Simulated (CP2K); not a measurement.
# Core excitations of 2-cyanofuran, part 3 of 3

Aim: the absorption lines of gas-phase 2-cyanofuran (C K edge), atom by atom, and how they depend on functional, basis and the core-level correction.

CP2K 2026.2; core excitations of 2-cyanofuran by linear-response TDDFT with core-valence separation.

So far. Step 5 (Another functional, C K edge): Against PBEh(45%) in aug-cc-pVDZ, the leading lines move by +3.99 eV (C2, to 286.11), +4.16 eV (C3, to 287.27), +4.04 eV (C4, to 285.51), +4.09 eV (C5, to 286.18) and +3.96 eV (C6, to 286.42); the strength of C2's goes from 0.0361 to 0.0579.

### Step 7. Another basis, C K edge

Level of this step: core excitations by linear-response TDDFT with core-valence separation, all-electron GAPW, PBEh(45%) (CP2K).

Changed: basis from aug-cc-pVDZ to 6-311G**.

The input, run.inp:

```
&GLOBAL
  PROJECT mol
  RUN_TYPE ENERGY
  PRINT_LEVEL LOW
  PREFERRED_DIAG_LIBRARY SCALAPACK
&END GLOBAL
&FORCE_EVAL
  &DFT
    BASIS_SET_FILE_NAME EMSL_BASIS_SETS
    POTENTIAL_FILE_NAME POTENTIAL
    AUTO_BASIS RI_XAS MEDIUM
    CHARGE 0
    &MGRID
      CUTOFF 300
      REL_CUTOFF 50
      NGRIDS 5
    &END MGRID
    &QS
      METHOD GAPW
    &END QS
    &POISSON
      PERIODIC NONE
      PSOLVER WAVELET
    &END POISSON
    &SCF
      SCF_GUESS ATOMIC
      EPS_SCF 1.0E-07
      MAX_SCF 60
    &END SCF
    &XC
      &XC_FUNCTIONAL
        &HYB_GGA_XC_PBEH
          _BETA 0.45
        &END HYB_GGA_XC_PBEH
      &END XC_FUNCTIONAL
      &HF
        FRACTION 0.45
        &MEMORY
          MAX_MEMORY 4800
        &END MEMORY
      &END HF
    &END XC
    &XAS_TDP
      &DONOR_STATES
        DEFINE_EXCITED BY_INDEX
        ATOM_LIST 2 3 4 5 6
        STATE_TYPES 1s 1s 1s 1s 1s
        N_SEARCH 7
        LOCALIZE
      &END DONOR_STATES
      TAMM_DANCOFF T
      N_EXCITED 30
      GRID C 150 200
      &KERNEL
        RI_REGION 3
        &XC_FUNCTIONAL
          &HYB_GGA_XC_PBEH
            _BETA 0.45
          &END HYB_GGA_XC_PBEH
        &END XC_FUNCTIONAL
        &EXACT_EXCHANGE
          FRACTION 0.45
        &END EXACT_EXCHANGE
      &END KERNEL
    &END XAS_TDP
    &LOCALIZE
    &END LOCALIZE
  &END DFT
  &SUBSYS
    &CELL
      ABC 14 14 14
      PERIODIC NONE
    &END CELL
    &TOPOLOGY
      &CENTER_COORDINATES
      &END CENTER_COORDINATES
    &END TOPOLOGY
    &COORD
      N     3.330410   -0.676048    0.206959
      C     2.189108   -0.433791    0.153096
      C     0.807946   -0.164295    0.075142
      C     0.081580    0.969923   -0.208559
      C    -1.290313    0.586767   -0.167932
      C    -1.311354   -0.747959    0.137519
      O    -0.042277   -1.232337    0.293328
      H     0.492507    1.950591   -0.419808
      H    -2.152564    1.219530   -0.345584
      H    -2.105044   -1.472382    0.275840
    &END COORD
    &KIND N
      BASIS_SET 6-311G**
      POTENTIAL ALL
    &END KIND
    &KIND C
      BASIS_SET 6-311G**
      POTENTIAL ALL
    &END KIND
    &KIND O
      BASIS_SET 6-311G**
      POTENTIAL ALL
    &END KIND
    &KIND H
      BASIS_SET 6-311G**
      POTENTIAL ALL
    &END KIND
  &END SUBSYS
&END FORCE_EVAL
```

Run with:

```
OMP_NUM_THREADS=2 cp2k.psmp -i run.inp -o run.out
```

Numbers of over 12 decimals in the logs are rounded to 6 here.

What it wrote:

```text
 [... SCF ...]
 Total energy:                                              -321.974683
 [...]
  # Start of calculations for donor state of type 1s for atom   4 of kind C
    The following localized MO(s) have been associated with the donor state(s)
    based on the overlap with the components of a minimal STO basis:
                                             Spin   MO index     overlap(sum)
                                                1          6          0.99876
[...]
Mulliken population analysis retricted to the associated MO(s) yields:
                                                  Spin  MO index     charge
                                                     1         3      1.000
    Calculations done:
    First singlet XAS excitation energy (eV):                282.874401
  !===========================================================================!
  !     End of TDDFPT driven X-rays absorption spectroscopy calculations      !
  !===========================================================================!
 ENERGY| Total FORCE_EVAL ( QS ) energy [hartree]           -321.974683
```

Elapsed: 59 s, on 2 threads of Arm Neoverse V2, shared host; peak memory 1.7 GiB; 94 s of CPU time.

Against PBEh(45%) in aug-cc-pVDZ, the leading lines move by -0.30 eV (C2, to 281.82), -0.24 eV (C3, to 282.87), -0.26 eV (C4, to 281.21), -0.24 eV (C5, to 281.85) and -0.26 eV (C6, to 282.20).

```
                     atom  energy (eV)  states  strength, one atom
   C2 (bonded to C and N)       281.82       1              0.0362
                                281.90       1              0.0505
                                285.76       1              0.0251
                                286.93       1              0.0035
 C3 (bonded to 2 C and O)       282.87       1              0.0397
                                285.23       1              0.0192
                                288.07       1              0.0189
                                288.17       1              0.0273
 C4 (bonded to 2 C and H)       281.21       1              0.0499
                                284.59       1              0.0072
                                285.11       1              0.0109
                                285.43       1              0.0136
 C5 (bonded to 2 C and H)       281.85       1              0.0431
                                283.09       1              0.0137
                                284.90       1              0.0183
                                285.61       1              0.0092
C6 (bonded to C, O and H)       282.20       1              0.0558
                                285.96       1              0.0045
                                286.28       1              0.0370
                                286.57       1              0.0151
```

### Step 8. Full TDDFT, C K edge

Changed: the Tamm–Dancoff approximation dropped. The orbitals of the earlier run with this functional and basis are copied in, so most of the SCF is skipped.

The input, run.inp:

```
&GLOBAL
  PROJECT mol
  RUN_TYPE ENERGY
  PRINT_LEVEL LOW
  PREFERRED_DIAG_LIBRARY SCALAPACK
&END GLOBAL
&FORCE_EVAL
  &DFT
    BASIS_SET_FILE_NAME EMSL_BASIS_SETS
    POTENTIAL_FILE_NAME POTENTIAL
    AUTO_BASIS RI_XAS MEDIUM
    CHARGE 0
    &MGRID
      CUTOFF 300
      REL_CUTOFF 50
      NGRIDS 5
    &END MGRID
    &QS
      METHOD GAPW
    &END QS
    &POISSON
      PERIODIC NONE
      PSOLVER WAVELET
    &END POISSON
    &SCF
      SCF_GUESS RESTART
      EPS_SCF 1.0E-07
      MAX_SCF 60
    &END SCF
    &XC
      &XC_FUNCTIONAL
        &HYB_GGA_XC_PBEH
          _BETA 0.45
        &END HYB_GGA_XC_PBEH
      &END XC_FUNCTIONAL
      &HF
        FRACTION 0.45
        &MEMORY
          MAX_MEMORY 4800
        &END MEMORY
      &END HF
    &END XC
    &XAS_TDP
      &DONOR_STATES
        DEFINE_EXCITED BY_INDEX
        ATOM_LIST 2 3 4 5 6
        STATE_TYPES 1s 1s 1s 1s 1s
        N_SEARCH 7
        LOCALIZE
      &END DONOR_STATES
      TAMM_DANCOFF F
      N_EXCITED 30
      GRID C 150 200
      &KERNEL
        RI_REGION 3
        &XC_FUNCTIONAL
          &HYB_GGA_XC_PBEH
            _BETA 0.45
          &END HYB_GGA_XC_PBEH
        &END XC_FUNCTIONAL
        &EXACT_EXCHANGE
          FRACTION 0.45
        &END EXACT_EXCHANGE
      &END KERNEL
    &END XAS_TDP
    &LOCALIZE
    &END LOCALIZE
  &END DFT
  &SUBSYS
    &CELL
      ABC 14 14 14
      PERIODIC NONE
    &END CELL
    &TOPOLOGY
      &CENTER_COORDINATES
      &END CENTER_COORDINATES
    &END TOPOLOGY
    &COORD
      N     3.330410   -0.676048    0.206959
      C     2.189108   -0.433791    0.153096
      C     0.807946   -0.164295    0.075142
      C     0.081580    0.969923   -0.208559
      C    -1.290313    0.586767   -0.167932
      C    -1.311354   -0.747959    0.137519
      O    -0.042277   -1.232337    0.293328
      H     0.492507    1.950591   -0.419808
      H    -2.152564    1.219530   -0.345584
      H    -2.105044   -1.472382    0.275840
    &END COORD
    &KIND N
      BASIS_SET aug-cc-pVDZ
      POTENTIAL ALL
    &END KIND
    &KIND C
      BASIS_SET aug-cc-pVDZ
      POTENTIAL ALL
    &END KIND
    &KIND O
      BASIS_SET aug-cc-pVDZ
      POTENTIAL ALL
    &END KIND
    &KIND H
      BASIS_SET aug-cc-pVDZ
      POTENTIAL ALL
    &END KIND
  &END SUBSYS
&END FORCE_EVAL
```

What it wrote:

```text
 [... SCF ...]
 Total energy:                                              -321.944787
 [...]
  # Start of calculations for donor state of type 1s for atom   4 of kind C
    The following localized MO(s) have been associated with the donor state(s)
    based on the overlap with the components of a minimal STO basis:
                                             Spin   MO index     overlap(sum)
                                                1          6          0.97952
[...]
Mulliken population analysis retricted to the associated MO(s) yields:
                                                  Spin  MO index     charge
                                                     1         3      0.986
    Calculations done:
    First singlet XAS excitation energy (eV):                283.112498
  !===========================================================================!
  !     End of TDDFPT driven X-rays absorption spectroscopy calculations      !
  !===========================================================================!
 ENERGY| Total FORCE_EVAL ( QS ) energy [hartree]           -321.944787
```

The job ended after 38 s (2 threads; peak memory 2.2 GiB; 66 s of CPU time).

Against PBEh(45%) in aug-cc-pVDZ, the leading lines stay where they were.

### Step 9. The C K edge level by level

| level | exact exchange (%) | C2 (eV) | C3 (eV) | C4 (eV) | C5 (eV) | C6 (eV) |
| --- | --- | --- | --- | --- | --- | --- |
| PBEh(45%) | 45 | 282.12 | 283.11 | 281.47 | 282.09 | 282.46 |
| PBEh(60%) | 60 | 286.11 | 287.27 | 285.51 | 286.18 | 286.42 |
| PBEh(45%) + GW2X | 45 | 288.58 | 288.59 | 287.28 | 288.05 | 288.23 |
| PBEh(60%) + GW2X | 60 | 287.18 | 287.33 | 285.89 | 286.69 | 286.79 |

Leading lines.

### Step 10. Outcome

```json
{"C 1s ionisation energy, PBEh(45%) + GW2X": "C2 294.02, C3 294.33, C4 293.02, C5 292.83 and C6 294.18 eV", "C K edge, leading lines, PBEh(45%) + GW2X": "C2 288.58 eV, C3 288.59 eV, C4 287.28 eV, C5 288.05 eV and C6 288.23 eV"}
```

**Reading.** With GW2X the ionisation energy of C2 follows the functional less (294.02 and 294.22 eV) than the term value does (5.44 and 7.04 eV). At the C K edge the leading line of C2 moves from 282.1 eV (PBEh(45%)) to 286.1 eV (PBEh(60%)); with GW2X it lies at 288.6 eV (PBEh(45%)) and 287.2 eV (PBEh(60%)). At PBEh(45%) + GW2X the leading lines run from C4 (bonded to 2 C and H) to C3 (bonded to 2 C and O) over 1.31 eV. Lines are vertical, at one geometry, with no vibrational structure. GW2X ionisation energies and lines can be off by 1 to 2 eV either way, and a good line position may hide errors that cancel. These values hold no scalar relativity, about 0.1 eV for C 1s. Rydberg lines, and the discretised continuum above threshold, depend on the basis and the box.

[Banner, clock and machine lines of the logs are left out without a mark of their own.]

[Logs are printed without paths, hosts, clocks, repeated set-up lines and the standing remarks that a program may print on its own settings, such as how far it seeks lower states.]

[Hosts, paths, dates, database ids (printed as entryN), source tags and the programs' standing remarks are cut or masked in the printed files.]
